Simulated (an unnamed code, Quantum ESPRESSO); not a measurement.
# Calculated records

```json
{"subject": "Evanescent states of MgS, rock salt type, lattice constant set to 5.151 Å", "lattice_ang": [[3.6423, 0.0, 0.0], [0.0, 3.6423, 0.0], [0.0, 0.0, 5.151]], "atoms": [["Mg", 0.0, 0.0, 0.0], ["S", 0.5, 0.5, 0.0], ["Mg", 0.5, 0.5, 0.5], ["S", 0.0, 0.0, 0.5]], "method": "plane-wave DFT, LDA, GBRV ultrasoft pseudopotentials (and 2 further levels or steps)", "program": "Quantum ESPRESSO 7.5 and the unnamed code", "settings_of_one_run": "cutoff 40 Ry, fixed occupations, nbnd 20, SCF threshold 1.00e-9 Ry, gbrv-lda-1.5 potentials, 6×6×6 k-mesh, mpi ranks 2, pools 2, omp threads 1", "notes": "The structure was built from a prototype and need not be the compound’s stable phase. A semilocal gap is too small, often by a third to a half and by more in narrow-gap crystals, so real barriers decay faster.", "results": {"gap_on_the_scf_mesh": "2.62 eV", "smallest_kappa_at_mid_gap_among_the_four_k_points_at_the_zone_centre": "0.226 Å⁻¹", "peak_of_the_smallest_kappa_in_the_stop_band_at_the_zone_centre": "0.233 Å⁻¹", "peak_of_the_smallest_kappa_in_the_stop_band_at_1_over_2_0": "0.331 Å⁻¹", "peak_of_the_smallest_kappa_in_the_stop_band_at_1_over_2_1_over_2": "0.326 Å⁻¹", "peak_of_the_smallest_kappa_in_the_stop_band_at_1_over_4_0": "0.357 Å⁻¹", "energy_of_the_peak_at_the_zone_centre_over_the_highest_filled_level": "1.68 eV", "peak_at_the_zone_centre_by_dft": "0.233 Å⁻¹"}}
```

Wall times in the study that this comes from, which may hold more runs than are used here (LDA, MgS, 4 atoms), on shared hosts:

| program | run | k-mesh | cutoff | hardware | wall time |
| --- | --- | --- | --- | --- | --- |
| unnamed code | SCF and transmission | 6×6×6 | 420 eV | 2 threads of Intel Xeon Platinum 8488C (Sapphire Rapids) | 13 s |

Each time is that of one step. Some steps read the files of earlier runs, which need not all be listed here.

[Logs are printed without paths, hosts, clocks, repeated set-up lines and the standing remarks that a program may print on its own settings, such as how far it seeks lower states.]

[Hosts, paths, dates, database ids (printed as entryN), source tags and the programs' standing remarks are cut or masked in the printed files.]

[Maps of the electrostatic potential energy from the unnamed code leave out the sawtooth potential of an applied field or a dipole correction, so their vacuum need not be flat; planar profiles and work functions include it.]
